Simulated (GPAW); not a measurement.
# Ballistic transport through C2 in line between two W chains, from relaxation to T(E)

How well does C2 in line between two W chains conduct once its atoms have relaxed, and how much do cheaper levels lose?

Main program and level: GPAW 26.7.0; GPAW LCAO, PAW setups; relaxation of the junction within the symmetry of its start, lead ends held, in the first sound run; inputs show where later runs differ.

## 1. The starting structure

The cell holds 18 atoms: 16 W and 2 C. Cell: a = 9.000 Å, b = 9.000 Å, c = 38.486 Å, α = 90.0°, β = 90.0°, γ = 90.0°. Regions: left lead, 8 atoms (8 W); channel, 2 atoms (2 C); right lead, 8 atoms (8 W). Vacuum lies along a and b. The structure is stacked along c, and the current runs across the ab planes.

## 2. Relaxation

Transmission follows bond lengths closely, so the atoms between the held lead ends are relaxed first, within whatever symmetry the start has.

Contents of run.py:

```python
import json
from ase import Atoms
from ase.constraints import FixAtoms
from ase.optimize import BFGS
from gpaw import GPAW, FermiDirac

device = Atoms(
    ['W', 'W', 'W', 'W', 'W', 'W', 'W', 'W', 'C', 'C', 'W', 'W', 'W', 'W', 'W', 'W', 'W', 'W'],
    positions=[
        [4.50000, 4.50000, 1.12500],
        [4.50000, 4.50000, 3.37500],
        [4.50000, 4.50000, 5.62500],
        [4.50000, 4.50000, 7.87500],
        [4.50000, 4.50000, 10.12500],
        [4.50000, 4.50000, 12.37500],
        [4.50000, 4.50000, 14.62500],
        [4.50000, 4.50000, 16.87500],
        [4.50000, 4.50000, 18.62290],
        [4.50000, 4.50000, 19.86290],
        [4.50000, 4.50000, 21.61080],
        [4.50000, 4.50000, 23.86080],
        [4.50000, 4.50000, 26.11080],
        [4.50000, 4.50000, 28.36080],
        [4.50000, 4.50000, 30.61080],
        [4.50000, 4.50000, 32.86080],
        [4.50000, 4.50000, 35.11080],
        [4.50000, 4.50000, 37.36080]],
    cell=[[9.0, 0.0, 0.0], [0.0, 9.0, 0.0], [0.0, 0.0, 38.4858]],
    pbc=True)

device.set_constraint(FixAtoms([0, 1, 2, 3, 4, 5, 6, 11, 12, 13, 14, 15, 16, 17]))
device.calc = GPAW(mode='lcao', basis='dzp', xc='PBE', h=0.18,
                   kpts={'size': (1, 1, 2), 'gamma': True},
                   symmetry={'tolerance': 1e-3, 'extra_ids': [1, 1, 1, 1, 1, 1, 1, 0, 0, 0, 0, 1, 1, 1, 1, 1, 1, 1]},
                   occupations=FermiDirac(0.1), maxiter=250,
                   mixer=dict(beta=0.1, nmaxold=8, weight=100.0),
                   convergence=dict(density=0.0001), txt='relax.txt')
path = []
opt = BFGS(device, maxstep=0.15)
opt.attach(lambda: path.append((device.get_potential_energy(), device.positions.tolist(), device.get_forces().tolist())))
relaxed = bool(opt.run(fmax=0.05, steps=50))
json.dump(dict(relaxed=relaxed, path=path, positions=device.positions.tolist(), moments=device.get_magnetic_moments().tolist(),
               forces=device.get_forces(apply_constraint=False).tolist()), open('result.json', 'w'))
```

Command:

```bash
> OMP_NUM_THREADS=1 OPENBLAS_NUM_THREADS=1 python run.py
```

Log:

```text
Step          Energy          fmax
BFGS:    0      -97.956934        6.089121
BFGS:    1      -98.710440        2.663562
BFGS:    2      -98.801341        3.539626
BFGS:    3      -98.901548        0.498115
BFGS:    4      -98.903535        0.116329
BFGS:    5      -98.903752        0.039626
```

The job ended after 12 min (1 thread of Arm Neoverse V2, shared host; peak memory 2 GiB).

Relaxation path:

```csv
step,energy less that of the first step (eV),largest force (eV/Å)
1,0.0000,6.0891
2,-0.7683,2.6636
3,-0.8820,3.5396
4,-0.9807,0.4981
5,-0.9803,0.1163
6,-0.9813,0.0396
```

The atoms that moved most (Å):

```csv
atom,dx,dy,dz,length
W8,0.000,0.000,-0.153,0.153
W11,0.000,0.000,0.153,0.153
C10,0.000,0.000,0.006,0.006
C9,0.000,0.000,-0.006,0.006
```

Final coordinates:

```cif
data_structure
_symmetry_space_group_name_H-M 'P 1'
_symmetry_Int_Tables_number 1
_cell_length_a 9.0000
_cell_length_b 9.0000
_cell_length_c 38.4858
_cell_angle_alpha 90.000
_cell_angle_beta 90.000
_cell_angle_gamma 90.000
_cell_volume 3117.35
loop_
_atom_site_label
_atom_site_type_symbol
_atom_site_fract_x
_atom_site_fract_y
_atom_site_fract_z
_atom_site_occupancy
W1 W 0.50000 0.50000 0.02923 1
W2 W 0.50000 0.50000 0.08769 1
W3 W 0.50000 0.50000 0.14616 1
W4 W 0.50000 0.50000 0.20462 1
W5 W 0.50000 0.50000 0.26308 1
W6 W 0.50000 0.50000 0.32155 1
W7 W 0.50000 0.50000 0.38001 1
W8 W 0.50000 0.50000 0.43450 1
C9 C 0.50000 0.50000 0.48375 1
C10 C 0.50000 0.50000 0.51625 1
W11 W 0.50000 0.50000 0.56550 1
W12 W 0.50000 0.50000 0.61999 1
W13 W 0.50000 0.50000 0.67845 1
W14 W 0.50000 0.50000 0.73692 1
W15 W 0.50000 0.50000 0.79538 1
W16 W 0.50000 0.50000 0.85384 1
W17 W 0.50000 0.50000 0.91231 1
W18 W 0.50000 0.50000 0.97077 1
```

The relaxation lowered the energy of the cell by 0.981 eV (energies extrapolated to zero smearing; the optimiser's log prints free energies). The largest force left on a free atom is 0.040 eV/Å.

## 3. GPAW, dzp

The script solves lead and junction separately, takes H and S in the orbital basis, and joins semi-infinite leads through their self-energies; the dzp basis is the working standard.

This step: GPAW LCAO, PAW setups; Landauer transmission from Green's functions with principal layers (ASE), zero bias (GPAW 26.7.0).

Contents of run.py:

```python
import json
import numpy as np
from ase import Atoms
from ase.transport.calculators import TransportCalculator
from gpaw import GPAW, FermiDirac
from gpaw.lcao.tools import get_lcao_hamiltonian
from scipy.linalg import eigh

# The junction with lead layers at both ends, along the third cell vector
device = Atoms(
    ['W', 'W', 'W', 'W', 'W', 'W', 'W', 'W', 'C', 'C', 'W', 'W', 'W', 'W', 'W', 'W', 'W', 'W'],
    positions=[
        [4.50000, 4.50000, 1.12500],
        [4.50000, 4.50000, 3.37500],
        [4.50000, 4.50000, 5.62500],
        [4.50000, 4.50000, 7.87500],
        [4.50000, 4.50000, 10.12500],
        [4.50000, 4.50000, 12.37500],
        [4.50000, 4.50000, 14.62500],
        [4.50000, 4.50000, 16.72200],
        [4.50000, 4.50000, 18.61737],
        [4.50000, 4.50000, 19.86843],
        [4.50000, 4.50000, 21.76380],
        [4.50000, 4.50000, 23.86080],
        [4.50000, 4.50000, 26.11080],
        [4.50000, 4.50000, 28.36080],
        [4.50000, 4.50000, 30.61080],
        [4.50000, 4.50000, 32.86080],
        [4.50000, 4.50000, 35.11080],
        [4.50000, 4.50000, 37.36080]],
    cell=[[9.0, 0.0, 0.0], [0.0, 9.0, 0.0], [0.0, 0.0, 38.4858]],
    pbc=True)

# One principal layer of the lead: the first 5 atoms of the device
lead = Atoms(
    ['W', 'W', 'W', 'W', 'W'],
    positions=[
        [4.50000, 4.50000, 1.12500],
        [4.50000, 4.50000, 3.37500],
        [4.50000, 4.50000, 5.62500],
        [4.50000, 4.50000, 7.87500],
        [4.50000, 4.50000, 10.12500]],
    cell=[[9.0, 0.0, 0.0], [0.0, 9.0, 0.0], [0.0, 0.0, 11.25]],
    pbc=True)

settings = dict(mode='lcao', basis='dzp', xc='PBE', h=0.2,
                occupations=FermiDirac(0.1), maxiter=250,
                mixer=dict(beta=0.1, nmaxold=8, weight=100.0),
                convergence=dict(density=0.0001))
energies = np.arange(-2, 2 + 1e-9, 0.025)
eta = 0.0001
n1, n2 = 1, 1
# k and -k transmit alike, so half of the mesh across the current serves
mesh = [(i, j) for i in range(n1) for j in range(n2) if (i, j) <= (-i % n1, -j % n2)]
weights = np.array([1 if (i, j) == (-i % n1, -j % n2) else 2 for i, j in mesh]) / (n1 * n2)


def ground_state(atoms, size, txt):
    atoms.calc = GPAW(kpts={'size': size, 'gamma': True}, symmetry={'tolerance': 1e-3}, txt=txt, **settings)
    atoms.get_potential_energy()
    return atoms.calc.get_fermi_level()


def blocks(atoms, fermi, points, nz, cells):
    """H - E_F S and S between cell 0 and the cells above it, at each point across the current."""
    kz = np.arange(nz) / nz
    calc = atoms.calc.fixed_density(kpts=[(*k, z) for k in points for z in kz], symmetry='off', txt=None)
    H, S = get_lcao_hamiltonian(calc)
    H = (H - fermi * S).reshape(len(H), len(points), nz, *S.shape[1:])
    S = S.reshape(H.shape[1:])
    phases = [np.exp(-2j * np.pi * kz * R) / nz for R in cells]
    return [(np.einsum('skzij,z->ksij', H, p), np.einsum('kzij,z->kij', S, p)) for p in phases]


def pair(a, b):
    return np.block([[a, b], [b.T.conj(), a]])


def count_channels(h, s, cells, nk=240):
    """Half the number of times that the lead's bands cross each energy, unfolded to its shortest repeat."""
    b = len(h) // cells
    bands = []
    for k in (np.arange(nk + 1) + 0.5) / nk:
        hk, sk = h[:b, :b].copy(), s[:b, :b].copy()
        for R in range(1, cells):
            phase, block = np.exp(2j * np.pi * k * R), slice(R * b, (R + 1) * b)
            hk += h[:b, block] * phase + (h[:b, block] * phase).T.conj()
            sk += s[:b, block] * phase + (s[:b, block] * phase).T.conj()
        w, u = eigh(sk)
        x = u[:, w > 1e-5] / w[w > 1e-5]**0.5  # drop near-dependent combinations
        bands.append(np.r_[eigh(x.T.conj() @ hk @ x, eigvals_only=True), [1e9] * (w <= 1e-5).sum()])
    below = np.array(bands)[:, :, None] < energies
    return (below[1:] != below[:-1]).sum((0, 1)) / 2


fermi_lead = ground_state(lead, (1, 1, 10), 'lead.txt')
fermi_device = ground_state(device, (1, 1, 2), 'device.txt')
T, channels, eigen, tail, misfit, shifts = [], [], [], 0.0, 0.0, []
for first in range(0, len(mesh), 342):
    points = [(i / n1, j / n2) for i, j in mesh[first:first + 342]]
    (H0k, S0k), (H1k, S1k), (H2k, _) = blocks(lead, fermi_lead, points, 5, range(3))
    [(Hk, Sk)] = blocks(device, fermi_device, points, 2, [0])
    tail = max(tail, abs(H2k).max())
    for H0, S0, H1, S1, H, S in zip(H0k, S0k, H1k, S1k, Hk, Sk):
        n = len(S0)
        # Shift the lead onto the potential of the device's first layer
        shift = ((H[:, 0, 0] - H0[:, 0, 0]) / S0[0, 0]).real.mean()
        shifts.append(shift)
        misfit = max(misfit, abs(H[:, :n, :n] - H0 - shift * S0).max())
        Tk, Ck, Ek = [], [], []
        for s in range(len(H)):
            t = s % len(H0)  # a lead without moments serves both spins
            h1, s1 = pair(H0[t] + shift * S0, H1[t] + shift * S1), pair(S0, S1)
            leads = dict(h1=h1, s1=s1, energies=energies, eta=eta, eta1=eta, eta2=eta)
            calc = TransportCalculator(h=H[s], s=S, eigenchannels=3, **leads)
            Tk.append(calc.get_transmission())
            Ek.append(np.sort(calc.eigenchannels_ne, axis=0)[::-1])
            Ck.append(count_channels(h1, s1, 10))
        T.append(Tk)
        channels.append(Ck)
        eigen.append(Ek)
T, channels = np.array(T), np.array(channels)
mean, open_channels = np.einsum('kse,k->se', T, weights), np.einsum('kse,k->se', channels, weights)

print(f'basis functions: device {len(S)}, principal layer {n}')
print(f'Fermi level: lead {fermi_lead:.4f} eV, device {fermi_device:.4f} eV; lead shifted by {np.mean(shifts):.4f} eV')
print(f'largest coupling past the next layer {tail:.2e} eV, largest misfit of the first layer {misfit:.3f} eV')
print('  E-E_F (eV)   ' + 'T (one spin)  channels')
for e, t, c in zip(energies, mean.T, open_channels.T):
    print(f'{e:10.3f}  ', *[f'{x:11.4e}' for x in t], *[f'{x:9.4f}' for x in c])

kT = 8.617333e-5 * 300
fine = np.linspace(energies[0], energies[-1], 4001)
both = np.exp(np.interp(fine, energies, np.log(np.maximum(mean.sum(0) * 2 / len(mean), 1e-30))))
fermi = lambda mu: 1 / (1 + np.exp(np.clip((fine - mu) / kT, -200, 200)))
slope = fermi(0) * (1 - fermi(0)) / kT
G = np.trapezoid(both * slope, fine) / 2
seebeck = -np.trapezoid(both * slope * fine, fine) / (2 * G * 300) * 1e6
print(f'conductance at 300 K: {G:.5g} G0 a cell; thermopower {seebeck:.4g} uV/K')
bias = [0.1, 0.2, 0.5, 1.0, 1.5, 2.0]
current = [38.74 * np.trapezoid(both * (fermi(V / 2) - fermi(-V / 2)), fine) for V in bias]
for V, I in zip(bias, current):
    print(f'current from the zero-bias T(E) at {V} V: {I:.5g} uA')
zero = abs(energies).argmin()
json.dump(dict(energies=energies.tolist(), T=mean.tolist(), channels=open_channels.tolist(), G=G, seebeck=seebeck,
               bias=bias, current=current, tail=tail, misfit=misfit, shift=np.mean(shifts), n_device=len(S), n_lead=n,
               fermi=[fermi_lead, fermi_device], energy=device.get_potential_energy(),
               moments=device.get_magnetic_moments().tolist(), mesh=mesh, weights=weights.tolist(),
               T_k=T[:, :, zero].tolist(), eigen=np.array(eigen[0]).tolist()), open('result.json', 'w'))
```

Log:

```text
basis functions: device 490, principal layer 145
Fermi level: lead -2.6609 eV, device -2.7570 eV; lead shifted by -0.0276 eV
largest coupling past the next layer 7.88e-06 eV, largest misfit of the first layer 0.164 eV
  E-E_F (eV)   T (one spin)  [channel counts left out]
    -2.000    1.4773e+00
    -1.975    1.4544e+00
    -1.950    1.4312e+00
    -1.925    1.4077e+00
    -1.900    1.3839e+00
    -1.875    1.3598e+00
    -1.850    1.3354e+00
    -1.825    1.3108e+00
    -1.800    1.2860e+00
    -1.775    1.2613e+00
    -1.750    1.2361e+00
    -1.725    1.2111e+00
    -1.700    1.1871e+00
    -1.675    1.1626e+00
    -1.650    1.1385e+00
    -1.625    1.1148e+00
[...]
1.825    4.7157e-02
     1.850    4.7187e-02
     1.875    4.7330e-02
     1.900    4.7473e-02
     1.925    4.7609e-02
     1.950    4.7737e-02
     1.975    4.7853e-02
     2.000    4.7955e-02
conductance at 300 K: 1.0488 G0 a cell; thermopower -1.704 uV/K
current from the zero-bias T(E) at 0.1 V: 8.1236 uA
current from the zero-bias T(E) at 0.2 V: 16.231 uA
current from the zero-bias T(E) at 0.5 V: 40.303 uA
current from the zero-bias T(E) at 1.0 V: 79.077 uA
current from the zero-bias T(E) at 1.5 V: 116.38 uA
current from the zero-bias T(E) at 2.0 V: 153.91 uA
```

It took 3.5 min on 1 thread; peak memory 1.5 GiB.

Numbers from this step:

- conductance: 1.049 G₀
- largest coupling past the next principal layer: 7.88e-6 eV
- largest misfit of the first principal layer: 0.1644 eV
- shift that aligns the lead: -0.02761 eV
- basis functions of the junction: 490
- basis functions of a principal layer: 145
- transmission at the Fermi level (one spin): 1.050

One spin. Transmission, zone mean against energy, zero at the Fermi level:

```csv
energy (eV),"transmission, zone mean"
-2.000,1.48
-1.900,1.38
-1.800,1.29
-1.700,1.19
-1.600,1.09
-1.500,1.01
-1.400,0.931
-1.300,0.870
-1.200,0.825
-1.100,0.793
-1.000,0.776
-0.900,0.771
-0.800,0.778
-0.700,0.795
-0.600,0.825
-0.500,0.860
-0.400,0.901
-0.300,0.944
-0.200,0.985
-0.100,1.02
0.000,1.05
0.100,1.07
0.200,1.08
0.300,1.09
0.400,1.09
0.500,1.09
0.600,1.10
0.700,1.11
0.800,1.14
0.900,1.17
1.000,1.20
1.100,1.24
1.200,1.28
1.300,1.31
1.400,1.33
1.500,1.27
1.600,0.986
1.700,0.0466
1.800,0.0471
1.900,0.0475
2.000,0.0480
```

Not self-consistent under bias; the bias window is split evenly. Table of current through one cell, from the zero-bias transmission by bias:

```csv
bias (V),"current through one cell, from the zero-bias transmission (μA)"
0.100,8.12
0.200,16.2
0.500,40.3
1.000,79.1
1.500,116
2.000,154
```

Table of transmission of the three most open eigenchannels by energy, zero at the Fermi level:

```csv
energy (eV),channel 1,channel 2,channel 3
-2.000,0.679,0.679,0.120
-1.900,0.635,0.635,0.114
-1.800,0.589,0.589,0.109
-1.700,0.542,0.542,0.104
-1.600,0.496,0.496,0.0995
-1.500,0.455,0.455,0.0958
-1.400,0.419,0.419,0.0925
-1.300,0.390,0.390,0.0895
-1.200,0.369,0.369,0.0868
-1.100,0.354,0.354,0.0843
-1.000,0.347,0.347,0.0821
-0.900,0.345,0.345,0.0802
-0.800,0.350,0.350,0.0787
-0.700,0.359,0.359,0.0758
-0.600,0.374,0.374,0.0766
-0.500,0.392,0.392,0.0762
-0.400,0.412,0.412,0.0759
-0.300,0.434,0.434,0.0756
-0.200,0.455,0.455,0.0751
-0.100,0.473,0.473,0.0743
0.000,0.488,0.488,0.0730
0.100,0.499,0.499,0.0712
0.200,0.506,0.506,0.0690
0.300,0.510,0.510,0.0664
0.400,0.513,0.513,0.0636
0.500,0.516,0.516,0.0607
0.600,0.521,0.521,0.0579
0.700,0.529,0.529,0.0551
0.800,0.541,0.541,0.0526
0.900,0.557,0.557,0.0503
1.000,0.576,0.576,0.0482
1.100,0.597,0.597,0.0464
1.200,0.616,0.616,0.0450
1.300,0.632,0.632,0.0437
1.400,0.640,0.640,0.0427
1.500,0.614,0.614,0.0418
1.600,0.470,0.470,0.0411
1.700,0.0405,0.00594,7.9e-5
1.800,0.0399,0.00695,1.3e-4
1.900,0.0395,0.00794,1.1e-9
2.000,0.0392,0.00873,1.1e-9
```

Couplings past the next layer reach 7.9e-6 eV, small enough to drop; the matrix elements of the cell's first layer differ from the bulk lead's by up to 0.16 eV. That layer keeps its own values in the calculation, and only beyond it is the lead taken as perfect. The Fermi levels of lead and junction count from different zeros of potential, one for each periodic cell; with both set to zero, the small remaining shift is what aligns them. Without spin-orbit coupling, which is large for these atoms, channel counts and T are those of the scalar-relativistic bands. By hand: G = 1.049 × 77.48 μS = 81.3 μS, a resistance of 12.3 kΩ; at 0.1 V a linear junction would pass 8.13 μA, and the integral over the bias window gives 8.12 μA.

## 4. Single-zeta polarised basis

The second zeta is dropped, the polarisation orbitals stay.

run.py: that of step 3 with these lines changed.

```diff
@@ -45,3 +45,3 @@
 
-settings = dict(mode='lcao', basis='dzp', xc='PBE', h=0.2,
+settings = dict(mode='lcao', basis='szp(dzp)', xc='PBE', h=0.2,
                 occupations=FermiDirac(0.1), maxiter=250,
```

Log:

```text
basis functions: device 274, principal layer 80
Fermi level: lead -2.6334 eV, device -2.8030 eV; lead shifted by -0.0246 eV
largest coupling past the next layer 7.88e-06 eV, largest misfit of the first layer 0.154 eV
  E-E_F (eV)   T (one spin)  [channel counts left out]
    -2.000    1.4178e+00
    -1.975    1.3937e+00
    -1.950    1.3695e+00
    -1.925    1.3450e+00
    -1.900    1.3204e+00
    -1.875    1.2957e+00
    -1.850    1.2709e+00
    -1.825    1.2460e+00
    -1.800    1.2212e+00
    -1.775    1.1966e+00
    -1.750    1.1733e+00
    -1.725    1.1477e+00
    -1.700    1.1238e+00
    -1.675    1.1003e+00
    -1.650    1.0772e+00
    -1.625    1.0547e+00
[...]
1.825    3.9332e-02
     1.850    3.9243e-02
     1.875    3.9161e-02
     1.900    3.9085e-02
     1.925    3.9014e-02
     1.950    3.8948e-02
     1.975    3.8887e-02
     2.000    3.8830e-02
conductance at 300 K: 1.041 G0 a cell; thermopower -1.755 uV/K
current from the zero-bias T(E) at 0.1 V: 8.0629 uA
current from the zero-bias T(E) at 0.2 V: 16.109 uA
current from the zero-bias T(E) at 0.5 V: 40.004 uA
current from the zero-bias T(E) at 1.0 V: 78.485 uA
current from the zero-bias T(E) at 1.5 V: 115.53 uA
current from the zero-bias T(E) at 2.0 V: 152.86 uA
```

Elapsed: 1.7 min, on 1 thread; peak memory 1.4 GiB.

Numbers from this step:

```yaml
conductance: 1.041 G₀
largest_misfit_of_the_first_principal_layer: 0.1544 eV
shift_that_aligns_the_lead: -0.02457 eV
basis_functions_of_the_junction: 274
basis_functions_of_a_principal_layer: 80
transmission_at_the_fermi_level_one_spin: 1.042
```

One spin. Transmission, zone mean against energy, zero at the Fermi level:

```csv
energy (eV),"transmission, zone mean"
-2.000,1.42
-1.900,1.32
-1.800,1.22
-1.700,1.12
-1.600,1.03
-1.500,0.952
-1.400,0.883
-1.300,0.829
-1.200,0.788
-1.100,0.761
-1.000,0.748
-0.900,0.747
-0.800,0.757
-0.700,0.778
-0.600,0.809
-0.500,0.847
-0.400,0.889
-0.300,0.934
-0.200,0.976
-0.100,1.01
0.000,1.04
0.100,1.06
0.200,1.08
0.300,1.08
0.400,1.09
0.500,1.09
0.600,1.10
0.700,1.12
0.800,1.15
0.900,1.18
1.000,1.22
1.100,1.27
1.200,1.31
1.300,1.36
1.400,1.40
1.475,1.41
1.500,1.41
1.600,1.30
1.700,1.00
1.800,0.0396
1.900,0.0391
2.000,0.0388
```

Not self-consistent under bias; the bias window is split evenly. Current through one cell, from the zero-bias transmission against bias:

```csv
bias (V),"current through one cell, from the zero-bias transmission (μA)"
0.100,8.06
0.200,16.1
0.500,40.0
1.000,78.5
1.500,116
2.000,153
```

The transmission of the three most open eigenchannels by energy, zero at the Fermi level:

```csv
energy (eV),channel 1,channel 2,channel 3
-2.000,0.644,0.644,0.130
-1.900,0.599,0.599,0.122
-1.800,0.553,0.553,0.114
-1.700,0.508,0.508,0.108
-1.600,0.465,0.465,0.102
-1.500,0.427,0.427,0.0976
-1.400,0.395,0.395,0.0937
-1.300,0.369,0.369,0.0904
-1.200,0.350,0.350,0.0876
-1.100,0.338,0.338,0.0852
-1.000,0.332,0.332,0.0831
-0.900,0.333,0.333,0.0813
-0.800,0.339,0.339,0.0797
-0.700,0.350,0.350,0.0782
-0.600,0.366,0.366,0.0771
-0.500,0.385,0.385,0.0761
-0.400,0.407,0.407,0.0753
-0.300,0.429,0.429,0.0745
-0.200,0.451,0.451,0.0736
-0.100,0.470,0.470,0.0725
0.000,0.485,0.485,0.0711
0.100,0.497,0.497,0.0692
0.200,0.504,0.504,0.0669
0.300,0.509,0.509,0.0643
0.400,0.513,0.513,0.0615
0.500,0.517,0.517,0.0585
0.600,0.523,0.523,0.0556
0.700,0.533,0.533,0.0528
0.800,0.548,0.548,0.0502
0.900,0.566,0.566,0.0479
1.000,0.588,0.588,0.0459
1.100,0.611,0.611,0.0442
1.200,0.635,0.635,0.0428
1.300,0.658,0.658,0.0416
1.400,0.677,0.677,0.0406
1.500,0.684,0.684,0.0397
1.600,0.630,0.630,0.0389
1.700,0.481,0.481,0.0381
1.800,0.0373,0.00211,1.1e-4
1.900,0.0367,0.00243,1.3e-9
2.000,0.0361,0.00270,1.3e-9
```

The conductance, 1.04 G₀, lies 0.7 % below that of the dzp run.

(Part 1 of 2 ends here.)

[Logs are printed without paths, hosts, clocks, repeated set-up lines and the standing remarks that a program may print on its own settings, such as how far it seeks lower states.]

[Hosts, paths, dates, database ids (printed as entryN), source tags and the programs' standing remarks are cut or masked in the printed files.]
